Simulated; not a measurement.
# NiS2 monolayer (2H): vibrational entropy S against temperature, fitted and tested on a withheld row

System: NiS2 monolayer (2H), 1 Ni and 2 S in the cell. Cell as run: a = 3.405, b = 3.405, c = 30.000 Å, angles 90.0, 90.0, 120.0°, 3 atoms. From the study “Lattice dynamics of NiS2 monolayer (2H)”.

Method: DFT LDA, scalar-relativistic, plane waves, PAW. Settings shared by all rows: cutoff 420 eV, 18×18×1 k-mesh, 6×6×1 q-mesh, Methfessel-Paxton occupations, smearing width 0.15 eV. This run has no spin polarisation, although Ni can carry a moment. Values taken over the cell's volume include its vacuum. The program's warnings: eigensolver not converged. The phonon runs are without spin polarisation, although Ni often carries a moment. In a sheet or slab the interpolated bending branch near Γ is rough, since the rotational sum rule isn't imposed. A phonon run warned that its eigensolver left some bands unconverged in a pass. The starting cell was built on a prototype and not taken from a measurement. These are harmonic frequencies at zero temperature: anharmonic shifts, linewidths and thermal expansion are left out.

Harmonic thermodynamic functions per atom, from the density of states. Interpolated from a 6×6×1 q mesh.

Computed values, one withheld:

| temperature (K) | vibrational entropy S (J/mol-atom/K) |
| --- | --- |
| 0 | 0.00 |
| 100 | 9.85 |
| 200 | 21.55 |
| 300 | 30.26 |
| 400 | 36.90 |
| 500 | 42.21 |
| 600 | ? |
| 700 | 50.37 |
| 800 | 53.65 |
| 900 | 56.54 |
| 1000 | 59.14 |

Fit the rows given and predict the vibrational entropy S at temperature = 600 K.

**Law.** At high temperature the harmonic entropy is S = 3R [ln(T/θ₀) + 1] + b/T², with kθ₀ the geometric mean of ħω, so S − 3R ln T is a straight line in 1/T² (3R = 24.943 J/(mol K), T in K). Only rows from 300 K up are used. In symbols, S − 3R ln T = c0 + c1 (10⁴/T²), with vibrational entropy S in J/mol-atom/K.

**Fit.** Least squares on 7 rows: the means are 0.0388556 for 10⁴/T² and -112.826 for S − 3R ln T; the sums about the means are Sxx = 0.00819644 and Sxy = 0.0932963. So c1 = Sxy/Sxx = 11.3825 and c0 = -112.826 − c1 × 0.0388556 = -113.269.

| temperature (K) | 10⁴/T² | S − 3R ln T | computed | fit | computed − fit |
| --- | --- | --- | --- | --- | --- |
| 300 | 0.11111 | -112.0117 | 30.26 | 30.267 | -0.007 |
| 400 | 0.0625 | -112.5475 | 36.90 | 36.890 | 0.010 |
| 500 | 0.04 | -112.8035 | 42.21 | 42.200 | 0.010 |
| 700 | 0.020408 | -113.0362 | 50.37 | 50.370 | 0.000 |
| 800 | 0.015625 | -113.0869 | 53.65 | 53.646 | 0.004 |
| 900 | 0.012346 | -113.1349 | 56.54 | 56.546 | -0.006 |
| 1000 | 0.01 | -113.1629 | 59.14 | 59.148 | -0.008 |

The intercept is 3R (1 − ln θ₀), so θ₀ = exp(1 − c0/3R) = 255 K, or 177 cm⁻¹.

**Prediction.** At temperature = 600 K, 10⁴/T² = 0.027778, the fit gives S − 3R ln T = -112.9528, so the law predicts 46.608 J/mol-atom/K. The computed value is 46.62 J/mol-atom/K, 0.012 above the prediction (under 0.1 % of it). The row lies between fitted rows, so this is an interpolation.

Measured cost: 11 min on 8 threads of Arm Neoverse V1, shared host (DFPT phonons, LDA, NiS2, 3 atoms, k-mesh 18×18×1, cutoff 420 eV, q-mesh 6×6×1).

[Hosts, paths, dates, database ids (printed as entryN), source tags and the programs' standing remarks are cut or masked in the printed files.]
